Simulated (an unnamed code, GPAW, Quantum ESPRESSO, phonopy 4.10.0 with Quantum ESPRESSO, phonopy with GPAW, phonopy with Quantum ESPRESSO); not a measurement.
**CsBeI3 (Pm-3m): frozen phonons in the unit cell**

Wanted: relaxed cell and Γ modes of CsBeI3 (Pm-3m), from more than one program.

Main program and level: Quantum ESPRESSO 7.5; DFT LDA, scalar-relativistic, plane waves, PseudoDojo norm-conserving pseudopotentials (first level).

The structure was built from a prototype and need not be the compound's stable phase.

## (1) The starting structure

The structure is cubic, space group Pm-3m (No. 221). Conventional cell: a = 5.194 Å, b = 5.194 Å, c = 5.194 Å, α = 90.00°, β = 90.00°, γ = 90.00°. Nearest to Cs lie 12 I at 3.67 Å. Be has 6 I at 2.60 Å nearest. Nearest to I lie 2 Be at 2.60 Å and 4 Cs at 3.67 Å. Farther neighbours and most contacts between anions are not listed.

As a file:

```cif
data_structure
_symmetry_space_group_name_H-M 'Pm-3m'
_symmetry_Int_Tables_number 221
_cell_length_a 5.1940
_cell_length_b 5.1940
_cell_length_c 5.1940
_cell_angle_alpha 90.000
_cell_angle_beta 90.000
_cell_angle_gamma 90.000
_cell_volume 140.12
loop_
_atom_site_label
_atom_site_type_symbol
_atom_site_symmetry_multiplicity
_atom_site_Wyckoff_symbol
_atom_site_fract_x
_atom_site_fract_y
_atom_site_fract_z
_atom_site_occupancy
Cs1 Cs 1 a 0.00000 0.00000 0.00000 1
Be1 Be 1 b 0.50000 0.50000 0.50000 1
I1 I 3 c 0.50000 0.50000 0.00000 1
```

## (2) A first look

A cheap run with smearing and empty bands tells whether the crystal has a gap, which sets the smearing width and the k meshes later on.

This step: DFT LDA, scalar-relativistic, plane waves, PAW; PAW set soft_1 (unnamed code).

input.yaml reads:

```yaml
crystal:
  lattice:
    - [5.194, 0.0, 0.0]
    - [0.0, 5.194, 0.0]
    - [0.0, 0.0, 5.194]
  atoms:
    - { symbol: Cs, position: [0.0, 0.0, 0.0] }
    - { symbol: Be, position: [0.5, 0.5, 0.5] }
    - { symbol: I, position: [0.5, 0.5, 0.0] }
    - { symbol: I, position: [0.5, 0.0, 0.5] }
    - { symbol: I, position: [0.0, 0.5, 0.5] }
kpoints:
  mp_grid: { grid: [4, 4, 4] }
hamiltonian:
  xc: lda
  pseudopotentials: { kind: paw, paw: { folder: soft_1 }, xc_functional: pbe }
scf:
  occupations: { method: gaussian, width: 0.1 }
output:
  forces: true
  stress: true
  eigenvalues: true
```

On the command line:

```bash
> dft run input.yaml --threads 4 --pin off --max-ram 9216MiB --backend cpu --events-out ev --progress --plain --runs-dir out
```

Numbers of over 12 decimals in the logs are rounded to 6 here.

The log of the run:

```text
Engine: dft, x86_64-unknown-linux-gnu
Pseudopotentials: kind: paw
Pseudopotential: Cs, paw, valence charge 9, recommended cutoff 420 eV (normal), soft_1/Cs.paw
Pseudopotential: Be, paw, valence charge 2, recommended cutoff 420 eV (normal), soft_1/Be.paw
Pseudopotential: I, paw, valence charge 17, recommended cutoff 420 eV (normal), soft_1/I.paw
Functional definition: SPW92
  exchange = slater_x
  correlation = pw_c
Crystal: 5 atoms, lattice volume = 140.122 Å³
Basis set: ecut = 420 eV, 2777 PW (Γ)
Bands: 38, of which v1, the nominal top of the filled ones, is band 31 counted from 1 (30 counted from 0)
Symmetry: 48 space group operations
Space group: Pm-3m (ITA 221), of the structure as read, at distance tolerance 5.2e-5 Å
k-points: 10 of 64
Non-local potential: Cs, projectors of the file, l = 0: 3, l = 1: 2, l = 2: 2, l = 3: 2
Non-local potential: Be, projectors of the file, l = 0: 2, l = 1: 2, l = 2: 1
[...]
--- Forces (eV/Å), atoms counted from 1 ---
  atom   1  Cs    -0.00000000     0.00000000     0.00000000
  atom   2  Be     0.00000000     0.00000000    -0.00000000
  atom   3  I      0.00000000    -0.00000000     0.00000000
  atom   4  I      0.00000000    -0.00000000     0.00000000
  atom   5  I      0.00000000     0.00000000     0.00000000
  max |Σ_I F_I| component: 3.05e-29 eV/Å
--- Stress (GPa, compression-positive) ---
        5.013216       0.000000       0.000000
        0.000000       5.013216       0.000000
        0.000000       0.000000       5.013216
  P = ⅓ Tr σ = 5.0132 GPa (50.132 kbar)
--- Band table (eV; the first three rows and the last of 10) ---
  k-point 0: bands = [... 27 lower, 7.0089, 8.0074, 8.0074, 8.0074, 8.3088, 11.9147, 11.9147, 12.4532, ... 2 higher]
  k-point 1: bands = [... 27 lower, 6.7380, 6.9228, 7.6466, 7.6466, 9.3840, 12.5817, 12.7575, 13.0495, ... 2 higher]
  k-point 2: bands = [... 27 lower, 6.5596, 6.5596, 7.2901, 7.2901, 11.5937, 11.6160, 13.5388, 13.8119, ... 2 higher]
  k-point 9: bands = [... 27 lower, 7.6430, 8.5468, 8.5468, 8.5468, 11.2255, 11.2255, 11.2255, 12.8067, ... 2 higher]
[key lines of the parts left out:]
SCF converged after 7 iterations
Free energy (F): -27664.478269 eV
Fermi energy:    8.611100 eV
```

Run time: 3.1 s. Hardware: 4 threads of Intel Xeon at 2.70GHz, shared host; peak memory 0.46 GiB; 4.8 s of CPU time.

Numbers from this step:

```yaml
pressure: 5.013 GPa
volume_per_atom: 28.02 Å³
gap_on_the_k_mesh: 0 eV
```

No gap opens on this mesh, so smearing is kept; the start stands at 5.0 GPa.

## (3) Relaxing the cell, Quantum ESPRESSO LDA

A level has its own equilibrium cell, which is sought here; levels that aren't relaxed below take the first one's cell. Plane waves with PseudoDojo NC potentials: the basis doesn't move with the atoms and converges with the cutoff.

This step: DFT LDA, scalar-relativistic, plane waves, PseudoDojo norm-conserving pseudopotentials (Quantum ESPRESSO 7.5).

relax.py reads:

```python
import os
import numpy as np
from ase.io import read, write
from ase.calculators.espresso import Espresso, EspressoProfile
from ase.constraints import FixSymmetry
from ase.optimize import BFGS
from ase.filters import FrechetCellFilter

def calculator(label):
    return Espresso(profile=EspressoProfile(command='mpirun -n 4 pw.x -nk 4', pseudo_dir=os.path.abspath('pseudo')), directory=label,
                    pseudopotentials={'Cs': 'Cs.upf', 'Be': 'Be.upf', 'I': 'I.upf'}, kpts=(8, 8, 8),
                    input_data=dict(ecutwfc=92.0, ecutrho=368.0, occupations='smearing', smearing='fd', degauss=0.00735, conv_thr=1e-10,
                                    mixing_beta=0.7, electron_maxstep=200, tprnfor=True, tstress=True))

atoms = read('POSCAR')
atoms.set_constraint(FixSymmetry(atoms, symprec=1e-3))
atoms.calc = calculator('relax')
opt = BFGS(FrechetCellFilter(atoms), trajectory='relax.traj')
if not opt.run(fmax=0.002, steps=80):
    raise RuntimeError('relaxation not converged')
print('cell', atoms.cell.cellpar().round(4), 'volume per atom', round(atoms.get_volume() / len(atoms), 4))
```

POSCAR reads:

```
Cs Be I 
 1.0000000000000000
     5.1940000000000000    0.0000000000000000    0.0000000000000000
     0.0000000000000000    5.1940000000000000    0.0000000000000000
     0.0000000000000000    0.0000000000000000    5.1940000000000000
 Cs  Be  I  
   1   1   3
Direct
  0.0000000000000000  0.0000000000000000  0.0000000000000000
  0.5000000000000000  0.5000000000000000  0.5000000000000000
  0.5000000000000000  0.5000000000000000  0.0000000000000000
  0.5000000000000000  0.0000000000000000  0.5000000000000000
  0.0000000000000000  0.5000000000000000  0.5000000000000000
```

On the command line:

```bash
> python relax.py
```

The log of the run:

```text
[clock times left out]
Step          Energy          fmax
BFGS:    0    -2080.027188        0.884753
BFGS:    1    -2080.059553        0.820734
BFGS:    2    -2080.276090        0.097866
BFGS:    3    -2080.279774        0.013058
BFGS:    4    -2080.279849        0.000261
cell [ 5.406  5.406  5.406 90.    90.    90.   ] volume per atom 31.5973
```

Relaxation path:

| step | energy less that of the first step (eV) | volume (Å³) |
| --- | --- | --- |
| 1 | 0.0000 | 140.12 |
| 2 | -0.0324 | 141.19 |
| 3 | -0.2489 | 155.60 |
| 4 | -0.2526 | 157.67 |
| 5 | -0.2527 | 157.99 |

| conventional cell, symmetrised | before | after | change |
| --- | --- | --- | --- |
| a (Å) | 5.194 | 5.406 | +4.1 % |
| b (Å) | 5.194 | 5.406 | +4.1 % |
| c (Å) | 5.194 | 5.406 | +4.1 % |
| volume (Å³/atom) | 28.02 | 31.60 | +12.7 % |

The relaxed structure:

```cif
data_structure
_symmetry_space_group_name_H-M 'P 1'
_symmetry_Int_Tables_number 1
_cell_length_a 5.4060
_cell_length_b 5.4060
_cell_length_c 5.4060
_cell_angle_alpha 90.000
_cell_angle_beta 90.000
_cell_angle_gamma 90.000
_cell_volume 157.99
loop_
_atom_site_label
_atom_site_type_symbol
_atom_site_fract_x
_atom_site_fract_y
_atom_site_fract_z
_atom_site_occupancy
Cs1 Cs 0.00000 0.00000 0.00000 1
Be2 Be 0.50000 0.50000 0.50000 1
I3 I 0.50000 0.50000 0.00000 1
I4 I 0.50000 0.00000 0.50000 1
I5 I 0.00000 0.50000 0.50000 1
```

Numbers from this step:

| Property | Result |
| --- | --- |
| volume per atom | 31.60 Å³ |

The cutoff is raised for this step, since the stress converges more slowly than the forces and a low one would shrink the cell.

## (4) Forces on displaced atoms, Quantum ESPRESSO LDA (own cell)

At the zone centre all cells move alike, so single atoms of the unit cell are moved, by 0.02 Å along the few directions that symmetry leaves unlike.

forces.py reads:

```python
import os
import numpy as np
from ase.io import read, write
from ase.calculators.espresso import Espresso, EspressoProfile
from glob import glob

def calculator(label):
    return Espresso(profile=EspressoProfile(command='mpirun -n 4 pw.x -nk 4', pseudo_dir=os.path.abspath('pseudo')), directory=label,
                    pseudopotentials={'Cs': 'Cs.upf', 'Be': 'Be.upf', 'I': 'I.upf'}, kpts=(8, 8, 8),
                    input_data=dict(ecutwfc=76.0, ecutrho=304.0, occupations='smearing', smearing='fd', degauss=0.00735, conv_thr=1e-10,
                                    mixing_beta=0.7, electron_maxstep=200, tprnfor=True, tstress=False))

forces = []
for name in sorted(glob('POSCAR-*')):
    atoms = read(name, format='vasp')
    atoms.calc = calculator(name.replace('POSCAR', 'disp'))
    forces.append(atoms.get_forces())
    print(name, 'energy', round(atoms.get_potential_energy(), 6), 'eV  largest force', round(float(abs(forces[-1]).max()), 5), 'eV/A', flush=True)
np.save('forces.npy', np.array(forces))
```

POSCAR reads:

```
Cs Be I 
 1.0000000000000000
     5.4059643000000008    0.0000000000000000    0.0000000000000000
     0.0000000000000000    5.4059643000000008    0.0000000000000000
     0.0000000000000000    0.0000000000000000    5.4059643000000008
 Cs  Be  I  
   1   1   3
Direct
  0.0000000000000000  0.0000000000000000  0.0000000000000000
  0.5000000000000000  0.5000000000000000  0.5000000000000000
  0.5000000000000000  0.5000000000000000  0.0000000000000000
  0.5000000000000000  0.0000000000000000  0.5000000000000000
  0.0000000000000000  0.5000000000000000  0.5000000000000000
```

displace.py reads:

```python
import phonopy
from phonopy.interface.calculator import read_crystal_structure, write_supercells_with_displacements

cell, info = read_crystal_structure('POSCAR', interface_mode='vasp')
ph = phonopy.Phonopy(cell, supercell_matrix=[1, 1, 1], primitive_matrix='P')
ph.generate_displacements(distance=0.02)
write_supercells_with_displacements('vasp', ph.supercell, ph.supercells_with_displacements)
ph.save('phonopy_disp.yaml')
print(len(ph.supercells_with_displacements), 'displaced supercells of', len(ph.supercell), 'atoms')
```

On the command line:

```bash
> python displace.py
> python forces.py
```

The log of the run:

```text
POSCAR-001 energy -2080.272487 eV  largest force 0.03228 eV/A
POSCAR-002 energy -2080.273294 eV  largest force 0.04831 eV/A
POSCAR-003 energy -2080.272584 eV  largest force 0.02404 eV/A
```

The largest force components lie between 0.024 and 0.048 eV/Å.

## (5) From forces to phonons, Quantum ESPRESSO LDA (own cell)

Forces over shifts give the constants, symmetry fills in the rest, and the drift of the forces is removed so that the acoustic modes vanish at Γ.

phonons.py reads:

```python
import numpy as np
import phonopy

ph = phonopy.load('phonopy_disp.yaml', produce_fc=False, is_nac=False)
f = np.load('forces.npy')
ph.forces = f - f.mean(axis=1, keepdims=True)
ph.produce_force_constants()
ph.symmetrize_force_constants()
ph.run_qpoints([[0, 0, 0]])
print('THz', np.round(ph.qpoints.frequencies[0], 3))
ph.set_irreps([0, 0, 0], degeneracy_tolerance=0.05)
ph.show_irreps()
```

On the command line:

```bash
> python phonons.py
```

The log of the run:

```text
THz [-8.244 -8.244 -8.244 -0.     0.     0.     1.687  1.687  1.687  1.746
  1.746  1.746  2.633  2.633  2.633]

-------------------------------
  Irreducible representations
-------------------------------
q-point: [0. 0. 0.]
Point group: m-3m
Point group at q-point: m-3m

Original rotation matrices:

     1         2         3         4         5         6
 --------  --------  --------  --------  --------  --------
  1  0  0  -1  0  0   0 -1  0   0  1  0  -1  0  0   1  0  0
  0  1  0   0 -1  0   1  0  0  -1  0  0   0 -1  0   0  1  0
  0  0  1   0  0 -1   0  0  1   0  0 -1   0  0  1   0  0 -1

     7         8         9        10        11        12
 --------  --------  --------  --------  --------  --------
  0  1  0   0 -1  0   1  0  0  -1  0  0   0 -1  0   0  1  0
 -1  0  0   1  0  0   0 -1  0   0  1  0  -1  0  0   1  0  0
  0  0  1   0  0 -1   0  0 -1   0  0  1   0  0 -1   0  0  1

    13        14        15        16        17        18
 --------  --------  --------  --------  --------  --------
 -1  0  0   1  0  0   0  1  0   0 -1  0   0  0  1   0  0 -1
  0  1  0   0 -1  0   1  0  0  -1  0  0   1  0  0  -1  0  0
  0  0 -1   0  0  1   0  0 -1   0  0  1   0  1  0   0 -1  0

    19        20        21        22        23        24
 --------  --------  --------  --------  --------  --------
  0  0  1   0  0 -1   0  0  1   0  0 -1   0  0  1   0  0 -1
  0 -1  0   0  1  0  -1  0  0   1  0  0   0  1  0   0 -1  0
  1  0  0  -1  0  0   0 -1  0   0  1  0  -1  0  0   1  0  0

    25        26        27        28        29        30
 --------  --------  --------  --------  --------  --------
  0  0 -1   0  0  1   0  0 -1   0  0  1   0  0 -1   0  0  1
  1  0  0  -1  0  0   0 -1  0   0  1  0  -1  0  0   1  0  0
  0 -1  0   0  1  0  -1  0  0   1  0  0   0  1  0   0 -1  0

    31        32        33        34        35        36
 --------  --------  --------  --------  --------  --------
  0  0 -1   0  0  1   0  1  0   0 -1  0   1  0  0  -1  0  0
[...]
37        38        39        40        41        42
 --------  --------  --------  --------  --------  --------
[...]
43        44        45        46        47        48
 --------  --------  --------  --------  --------  --------
[...]
Transformation matrix:

 1.000  0.000  0.000
 0.000  1.000  0.000
 0.000  0.000  1.000

Rotation matrices after transformation matrix:

     E         i        C4        S4       C4^2       sgh
 --------  --------  --------  --------  --------  --------
[...]
C4        S4       C4^2       sgh       C2        sgd
 --------  --------  --------  --------  --------  --------
[...]
C4^2       sgh       C2        sgd       C3        S6
 --------  --------  --------  --------  --------  --------
[...]
C2        sgd       C3        S6        C4        S4
 --------  --------  --------  --------  --------  --------
[...]
C3        S6        C2        sgd       C3        S6
 --------  --------  --------  --------  --------  --------
[...]
C4        S4        C3        S6        C4        S4
 --------  --------  --------  --------  --------  --------
[...]
0  1  0   0 -1  0   0  0  1   0  0 -1   0  0  1   0  0 -1
  1  0  0  -1  0  0   1  0  0  -1  0  0   0 -1  0   0  1  0

    C3        S6        C2        sgd       C3        S6
 --------  --------  --------  --------  --------  --------
  0 -1  0   0  1  0  -1  0  0   1  0  0   0 -1  0   0  1  0
  0  0  1   0  0 -1   0  0  1   0  0 -1   0  0 -1   0  0  1
 -1  0  0   1  0  0   0  1  0   0 -1  0   1  0  0  -1  0  0

    C2        sgd       C3        S6        C4        S4
 --------  --------  --------  --------  --------  --------
 -1  0  0   1  0  0   0  1  0   0 -1  0   1  0  0  -1  0  0
  0  0 -1   0  0  1   0  0 -1   0  0  1   0  0 -1   0  0  1
  0 -1  0   0  1  0  -1  0  0   1  0  0   0  1  0   0 -1  0

Character table:

  1 (  -8.244): T1u
    ( 3,   0.0) ( 3, 180.0) ( 1,   0.0) ( 1, 180.0) ( 1, 180.0) ( 1,   0.0)
    ( 1,   0.0) ( 1, 180.0) ( 1, 180.0) ( 1,   0.0) ( 1, 180.0) ( 1,   0.0)
    ( 1, 180.0) ( 1,   0.0) ( 1, 180.0) ( 1,   0.0) ( 0,   0.0) ( 0,   0.0)
    ( 1, 180.0) ( 1,   0.0) ( 0,   0.0) ( 0,   0.0) ( 1,   0.0) ( 1, 180.0)
    ( 0,   0.0) ( 0,   0.0) ( 1, 180.0) ( 1,   0.0) ( 0,   0.0) ( 0,   0.0)
    ( 1,   0.0) ( 1, 180.0) ( 0,   0.0) ( 0,   0.0) ( 1,   0.0) ( 1, 180.0)
    ( 0,   0.0) ( 0,   0.0) ( 1, 180.0) ( 1,   0.0) ( 0,   0.0) ( 0,   0.0)
    ( 1, 180.0) ( 1,   0.0) ( 0,   0.0) ( 0,   0.0) ( 1,   0.0) ( 1, 180.0)

  4 (  -0.000): T1u
    ( 3,   0.0) ( 3, 180.0) ( 1,   0.0) ( 1, 180.0) ( 1, 180.0) ( 1,   0.0)
    ( 1,   0.0) ( 1, 180.0) ( 1, 180.0) ( 1,   0.0) ( 1, 180.0) ( 1,   0.0)
    ( 1, 180.0) ( 1,   0.0) ( 1, 180.0) ( 1,   0.0) ( 0,   0.0) ( 0,   0.0)
    ( 1, 180.0) ( 1,   0.0) ( 0,   0.0) ( 0,   0.0) ( 1,   0.0) ( 1, 180.0)
    ( 0,   0.0) ( 0,   0.0) ( 1, 180.0) ( 1,   0.0) ( 0,   0.0) ( 0,   0.0)
    ( 1,   0.0) ( 1, 180.0) ( 0,   0.0) ( 0,   0.0) ( 1,   0.0) ( 1, 180.0)
    ( 0,   0.0) ( 0,   0.0) ( 1, 180.0) ( 1,   0.0) ( 0,   0.0) ( 0,   0.0)
    ( 1, 180.0) ( 1,   0.0) ( 0,   0.0) ( 0,   0.0) ( 1,   0.0) ( 1, 180.0)

  7 (   1.687): T2u
[...]
10 (   1.746): T1u
[...]
13 (   2.633): T1u
    ( 3,   0.0) ( 3, 180.0) ( 1,   0.0) ( 1, 180.0) ( 1, 180.0) ( 1,   0.0)
    ( 1,   0.0) ( 1, 180.0) ( 1, 180.0) ( 1,   0.0) ( 1, 180.0) ( 1,   0.0)
    ( 1, 180.0) ( 1,   0.0) ( 1, 180.0) ( 1,   0.0) ( 0,   0.0) ( 0,   0.0)
    ( 1, 180.0) ( 1,   0.0) ( 0,   0.0) ( 0,   0.0) ( 1,   0.0) ( 1, 180.0)
    ( 0,   0.0) ( 0,   0.0) ( 1, 180.0) ( 1,   0.0) ( 0,   0.0) ( 0,   0.0)
    ( 1,   0.0) ( 1, 180.0) ( 0,   0.0) ( 0,   0.0) ( 1,   0.0) ( 1, 180.0)
    ( 0,   0.0) ( 0,   0.0) ( 1, 180.0) ( 1,   0.0) ( 0,   0.0) ( 0,   0.0)
    ( 1, 180.0) ( 1,   0.0) ( 0,   0.0) ( 0,   0.0) ( 1,   0.0) ( 1, 180.0)
```

Numbers from this step:

```
highest optical zone-centre mode (no LO-TO term) : 87.82 cm⁻¹
lowest optical zone-centre mode                  : -275.0 cm⁻¹
```

No LO-TO term; unit eigenvectors of the mass-weighted matrix. Modes at Γ, with each element's share of the kinetic energy (negative means imaginary):

| mode | frequency (cm⁻¹) | symmetry | Cs % | Be % | I % |
| --- | --- | --- | --- | --- | --- |
| 1 | -275.0 | T1u | 0 | 97 | 3 |
| 2 | -275.0 | T1u | 0 | 97 | 3 |
| 3 | -275.0 | T1u | 0 | 97 | 3 |
| 4 | 0.0 | T1u | 25 | 2 | 73 |
| 5 | 0.0 | T1u | 25 | 2 | 73 |
| 6 | 0.0 | T1u | 25 | 2 | 73 |
| 7 | 56.3 | T2u | 0 | 0 | 100 |
| 8 | 56.3 | T2u | 0 | 0 | 100 |
| 9 | 56.3 | T2u | 0 | 0 | 100 |
| 10 | 58.2 | T1u | 57 | 1 | 42 |
| 11 | 58.2 | T1u | 57 | 1 | 42 |
| 12 | 58.2 | T1u | 57 | 1 | 42 |
| 13 | 87.8 | T1u | 18 | 0 | 82 |
| 14 | 87.8 | T1u | 18 | 0 | 82 |
| 15 | 87.8 | T1u | 18 | 0 | 82 |

Displacements in mode 3 (-275.0 cm⁻¹), the largest set to 1:
```
Cs1  0.00  0.00  0.00
Be2  1.00  0.00  0.00
I3  -0.01  0.00  0.00
I4  -0.01  0.00  0.00
I5  -0.05  0.00  0.00
```

Displacements in mode 15 (87.8 cm⁻¹), the largest set to 1:
```
Cs1  0.74  0.00  0.00
Be2  0.39  0.00  0.00
I3  -0.90  0.00  0.00
I4  -0.90  0.00  0.00
I5   1.00  0.00  0.00
```

The lowest optical mode at Γ is imaginary, 275i cm⁻¹.

## (6) The level's own cell, GPAW LDA

A level has its own equilibrium cell, which is sought here; levels that aren't relaxed below take the first one's cell. Plane waves don't move with the atoms and converge with the cutoff; the PAW setups add fixed atomic parts.

This step: DFT LDA, scalar-relativistic, plane waves, GPAW PAW setups (GPAW 26.7.0).

relax.py reads:

```python
import os
import numpy as np
from ase.io import read, write
from gpaw import GPAW, PW, FermiDirac
from ase.constraints import FixSymmetry
from ase.optimize import BFGS
from ase.filters import FrechetCellFilter

def calculator(label):
    return GPAW(mode=PW(850), xc='LDA', kpts={'size': (8, 8, 8), 'gamma': True}, occupations=FermiDirac(0.1),
                convergence={'forces': 1e-4, 'density': 1e-7}, maxiter=200, txt=label + '.txt')

atoms = read('POSCAR')
atoms.set_constraint(FixSymmetry(atoms, symprec=1e-3))
atoms.calc = calculator('relax')
opt = BFGS(FrechetCellFilter(atoms), trajectory='relax.traj')
if not opt.run(fmax=0.002, steps=80):
    raise RuntimeError('relaxation not converged')
print('cell', atoms.cell.cellpar().round(4), 'volume per atom', round(atoms.get_volume() / len(atoms), 4))
```

POSCAR is that of step 4.

On the command line:

```bash
> mpirun -n 4 gpaw python relax.py
```

The log of the run:

```text
[clock times left out]
Step          Energy          fmax
BFGS:    0      -14.898767        0.029482
BFGS:    1      -14.898805        0.027863
BFGS:    2      -14.899131        0.000230
cell [ 5.4143  5.4143  5.4143 90.     90.     90.    ] volume per atom 31.7429
cell [ 5.4143  5.4143  5.4143 90.     90.     90.    ] volume per atom 31.7429
cell [ 5.4143  5.4143  5.4143 90.     90.     90.    ] volume per atom 31.7429
cell [ 5.4143  5.4143  5.4143 90.     90.     90.    ] volume per atom 31.7429
```

The steps of the relaxation:

| step | energy less that of the first step (eV) | volume (Å³) |
| --- | --- | --- |
| 1 | 0.0000 | 157.99 |
| 2 | 0.0000 | 158.03 |
| 3 | -0.0004 | 158.71 |

| conventional cell, symmetrised | before | after | change |
| --- | --- | --- | --- |
| a (Å) | 5.406 | 5.414 | +0.2 % |
| b (Å) | 5.406 | 5.414 | +0.2 % |
| c (Å) | 5.406 | 5.414 | +0.2 % |
| volume (Å³/atom) | 31.60 | 31.74 | +0.5 % |

Final coordinates:

```
CELL_PARAMETERS angstrom
5.41426 0.00000 0.00000
0.00000 5.41426 0.00000
0.00000 0.00000 5.41426
ATOMIC_POSITIONS crystal
Cs 0.00000 0.00000 0.00000
Be 0.50000 0.50000 0.50000
I 0.50000 0.50000 0.00000
I 0.50000 0.00000 0.50000
I 0.00000 0.50000 0.50000
```

Worked out from the results:

| Quantity | Value |
| --- | --- |
| volume per atom | 31.74 Å³ |

Its volume is 0.5 % above that of the first level. The cutoff is raised for this step, since the stress converges more slowly than the forces and a low one would shrink the cell.

(Part 1 of 2 ends here.)

[Host names and launcher messages were left out of these logs when they were recorded.]

[Logs are printed without paths, hosts, clocks, repeated set-up lines and the standing remarks that a program may print on its own settings, such as how far it seeks lower states.]

[Hosts, paths, dates, database ids (printed as entryN), source tags and the programs' standing remarks are cut or masked in the printed files.]
